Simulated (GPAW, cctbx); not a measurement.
## (CdS)2(CdSe)2: deformation density and structure factors from DFT

Question: by how much does bonding change the X-ray structure factors of (CdS)2(CdSe)2, and what does a routine refinement make of it?

The cell is a (CdS)2(CdSe)2 superlattice along [001] of the zinc-blende type, started at the mean lattice constant and relaxed freely, with no substrate. All numbers below are calculated.

## 1. Find the equilibrium geometry

The density hangs on the geometry, so cell and atoms are relaxed first, with the symmetry held. The cutoff is set higher than for the density because stress converges slowly with plane waves.

Settings: GPAW 26.7.0, PBE, 570 eV, 5×5×2 k-points (along the axes of the calculation cell), Fermi–Dirac width 0.05 eV, BFGS to 0.03 eV/Å.

```text
cell
1.0
     4.295673696    0.000000000    0.000000000
     0.000000000    4.295673696    0.000000000
     0.000000000    0.000000000   12.150000000
Cd S Se
4 2 2
Direct
0.000000000 0.000000000 0.750000000
0.500000000 0.500000000 0.000000000
0.000000000 0.000000000 0.250000000
0.500000000 0.500000000 0.500000000
0.500000000 0.000000000 0.875000000
0.000000000 0.500000000 0.125000000
0.500000000 0.000000000 0.375000000
0.000000000 0.500000000 0.625000000
```

```console
$ OMP_NUM_THREADS=1 mpirun -n 4 gpaw python run.py > gpaw.log
```

```text
BFGS:    0      -23.923742        0.572906
BFGS:    1      -23.933138        0.522460
BFGS:    2      -23.991761        0.309095
BFGS:    3      -23.997003        0.286946
BFGS:    4      -24.022646        0.099421
BFGS:    5      -24.025132        0.020393
cell  4.2806 4.2806 12.0991  90.00 90.00 90.00
volume 221.700 A^3, largest force 0.020 eV/A, largest stress 0.08 GPa
```

After 5 steps the volume has changed by -1.1 % and the energy by -0.101 eV; the largest stress left is 0.08 GPa. It took 2.4 min on 4 cores of Arm Neoverse V1 (shared host), peak memory 1.3 GiB.

Relaxed structure: P-4m2 (no. 115), a = 4.2806 Å, b = 4.2806 Å, c = 12.0991 Å, α = 90.00°, β = 90.00°, γ = 90.00°.

```
atom  mult.    x    y       z
 Cd1      2    0    0  0.7626
 Cd2      1  1/2  1/2       0
 Cd3      1  1/2  1/2     1/2
 Se1      2  1/2    0  0.3684
  S1      2  1/2    0  0.8813
```

## 2. Density and charge transfer

X-rays see the whole electron density, so the PAW density is rebuilt with its core regions. Subtracting spherical free atoms from the same code cancels the cores and leaves the deformation density Δρ, the part due to bonding.

Settings: PBE, 450 eV, 6×6×2 k-points (along the axes of the calculation cell), Fermi–Dirac width 0.05 eV; primitive cell of 8 atoms.

```console
$ OMP_NUM_THREADS=1 mpirun -n 4 gpaw python run.py > gpaw.log
```

```text
|iter:   1|       0s |  -25.638044 | -0.62 |       |
|iter:   2|       2s |  -25.260226 | -1.99 | -1.13 |
|iter:   3|       4s |  -23.925788 | -1.21 | -1.18 |
...
|iter:   8|      16s |  -23.886375c| -6.06 | -3.60 |
|iter:   9|      18s |  -23.886377c| -7.02 | -3.95 |
|iter:  10|      19s |  -23.886377c| -7.51c| -4.89c|
```

```text
grid (42, 42, 120)  electrons 292.000  moved by bonding 1.826 e
deformation density beyond 0.5 A of the nuclei: max 0.135, min -0.075 e/A^3
atom        x       y       z   Voronoi charge  moment
Cd1    0.0000  0.0000  0.7626      0.341       0.00
Cd2    0.5000  0.5000  0.0000      0.365       0.00
Cd3    0.0000  0.0000  0.2374      0.341       0.00
Cd4    0.5000  0.5000  0.5000      0.317       0.00
Se5    0.5000  0.0000  0.3684     -0.316       0.00
Se6    0.0000  0.5000  0.6316     -0.316       0.00
S 7    0.5000  0.0000  0.8813     -0.366       0.00
S 8    0.0000  0.5000  0.1187     -0.366       0.00
mean inner potential of superposed free atoms 13.079 V
total magnetic moment 0.000 muB
```

Deformation density in a plane through the shortest contact of the Cd atom at the origin, in 0.01 e/Å³ (clipped at ±99); x from -1.6 to 4.2 Å, y from 2.4 down to -2.4 Å:

```text
  7   .   .  -5   0   0   0   0   0   0   0   0  -1  -1  -1  -1
  5   .   .   2   2   1   0   0   0   0   0   0   0   0  -1  -1
  4   5   9   9   5   1  -1  -1   0   0   0   0   0   0   0  -1
  2   4   7   5   1  -2  -2  -1   0   0   1   1   2   2   0   0
  0   1   0  -6  -7  -7  -4  -1   2   2  -1   1   4   3   1   0
 -1  -2  -6   2   .   2  -7   0   6   5  -4   .   0   1   1   0
 -2  -3  -4   .   .   .  -5   0   9   9   .   .   .  -1   0   0
 -1  -2  -5   0   .   0  -6   1   7   6  -1   .   2   3   1   0
 -1  -1  -3  -6  -5  -5  -4   0   3   4   4   8  10   6   2   0
  0  -1  -1  -2  -3  -3  -2  -1   1   2   4   6   6   2  -2  -2
  0   0   0  -1  -1  -1  -1  -1   0   0   1   0  -5  -7  -6  -6
  0   0   0   0  -1  -1  -1  -1  -1  -1  -2  -5  -1   .   2  -5
  0   0   0   0   0   0   0  -1  -1  -1  -3  -5  -1   .   .   1
```

Atoms in or within 0.15 Å of the plane: Cd (3.5, -2.4), Cd (0.0, 0.0), S (2.6, 0.0), S (-1.0, 2.4) Å. Dots mark points within about 0.45 Å of a nucleus; large values next to them are atomic features.

S gains most (-0.37 e) and Cd loses most (+0.34 e), in averages over each element's sites, as electronegativity suggests. Such charges fall far short of formal ones, since overlapping free atoms already put density on their neighbours. Along the shortest contact from the Cd atom at the map's origin, Cd–S at 2.58 Å, Δρ is +0.06 e/Å³ at the midpoint; the highest value on the line, +0.14, lies at the edge of the range, 0.5 Å from Cd, and is an atomic rather than a bond feature: a modest build-up. At the midpoints of other shortest contacts it is +0.06 (Cd–Se, 2.66 Å) e/Å³. Point values carry grid noise of about 0.01 e/Å³. The run needed 10 iterations, 28 s.

## 3. From the density to structure factors

The Fourier components of Δρ, added to those of the free atoms, give the static X-ray structure factors; the Mott–Bethe relation turns them into the Fourier components V of the potential that fast electrons feel.

```text
static structure factors of the conventional cell: F in electrons, V (Mott-Bethe) in volts
   h  k  l      d  |F| table  |F| free   |F| DFT   change   |V| free  |V| DFT  change %
   0  0  1 12.0991    14.894    14.893    14.899    0.006     0.160    0.142    -11.2
   0  0  2  6.0495     1.827     1.825     1.830    0.005     0.028    0.024    -13.9
   1  0  0  4.2806     0.000     0.000     0.000    0.000     0.000    0.000        -
   1  0  1  4.0355    27.370    27.366    27.327   -0.039     0.660    0.674      2.0
   0  0  3  4.0330    10.845    10.827    10.955    0.128     0.132    0.089    -32.7
   1  0  2  3.4943   188.212   188.267   188.326    0.058     6.867    6.827     -0.6
   1  1  0  3.0268    82.895    82.772    82.014   -0.758     1.748    1.892      8.2
   0  0  4  3.0248    79.863    79.741    79.008   -0.733     1.662    1.800      8.3
   1  1  1  2.9363    27.156    27.156    27.053   -0.103     0.537    0.555      3.4
   1  0  3  2.9354    24.942    24.935    24.826   -0.109     0.627    0.640      2.0
   1  1  2  2.7069     3.724     3.724     3.715   -0.009     0.084    0.085      1.6
   1  0  4  2.4703     6.591     6.588     6.571   -0.018     0.153    0.155      1.4
   1  1  3  2.4209    46.753    46.733    46.668   -0.064     1.183    1.191      0.7
   0  0  5  2.4198    40.793    40.740    40.696   -0.045     0.841    0.847      0.6
```

The largest X-ray change is -0.76 e on 110, 0.9 % of |F|. For electrons V goes as (Z − F)/g², so a change of F counts against Z − F, which is small at low angle and wherever the atoms' terms cancel: |V| of 003 moves by -32.7 % (0.13 to 0.09 V) against +1.2 % in |F|. The tabulated Hartree–Fock atoms differ from the free DFT atoms by up to 0.12 e, so the choice of reference atom matters too.

## 4. What a spherical-atom refinement makes of it

Routine crystallography fits spherical atoms. To see the bias, intensities are simulated from tabulated atoms plus the DFT change ΔF, so that bonding alone can misfit (10248 reflections of the full sphere, merged to the counts below, to 0.45 Å, 1 % proportional noise plus counting noise, assumed isotropic U as listed, Δρ smeared by the mean U) and refined with cctbx over different ranges.

| range | data | R1 | GooF | U Cd1 (true 0.0069) | U Cd2 (true 0.0069) | U Cd3 (true 0.0069) | U Se1 (true 0.0078) | largest shift (Å) | Δρ max, min (e/Å³) |
| --- | --- | --- | --- | --- | --- | --- | --- | --- | --- |
| all data | 1491 | 0.0061 | 0.91 | 0.0069 | 0.0069 | 0.0069 | 0.0078 | 0.0002 | 0.34, -0.55 |
| low resolution, d > 0.84 | 253 | 0.0048 | 1.06 | 0.0069 | 0.0069 | 0.0069 | 0.0078 | 0.0004 | 0.13, -0.21 |
| high order, d < 0.75 | 1137 | 0.0068 | 0.88 | 0.0069 | 0.0069 | 0.0069 | 0.0078 | 0.0005 | 0.33, -0.31 |
| occupancies free, d > 0.7 | 428 | 0.0050 | 1.01 | 0.0070 | 0.0069 | 0.0070 | 0.0078 | 0.0004 | 0.15, -0.18 |

With all data GooF is 0.91, so at this noise the bonding hardly shows; the top residual peak lies 2.29 Å from Se and 2.29 Å from Se. No U is off by more than 3 s.u. at low resolution. With Cd1 held at 1 and the scale free, the other occupancies refine to Cd2 0.999(0.001), Cd3 1.000(0.001), Se1 0.998(0.002) and S1 0.999(0.003), within three s.u. of full.

## 5. Answer

Bonding moves 1.83 e in the primitive cell of (CdS)2(CdSe)2 and changes the structure factors of the conventional cell in the table above by at most 0.76 e (110, 0.9 %), and among reflections above 2 % of the strongest by up to 1.2 % (003). The shortest bond, Cd–S, has Δρ = +0.06 e/Å³ at its midpoint. With all data GooF is 0.91, so at this noise the bonding hardly shows. Limits: static density, frozen cores, no spin–orbit coupling.

[Outputs are excerpts: Python notices, other lines and further rows are left out; steps that failed or that the build refused (PBEsol, TPSS) are not shown.]

[Logs are printed without paths, hosts, clocks, repeated set-up lines and the standing remarks that a program may print on its own settings, such as how far it seeks lower states.]
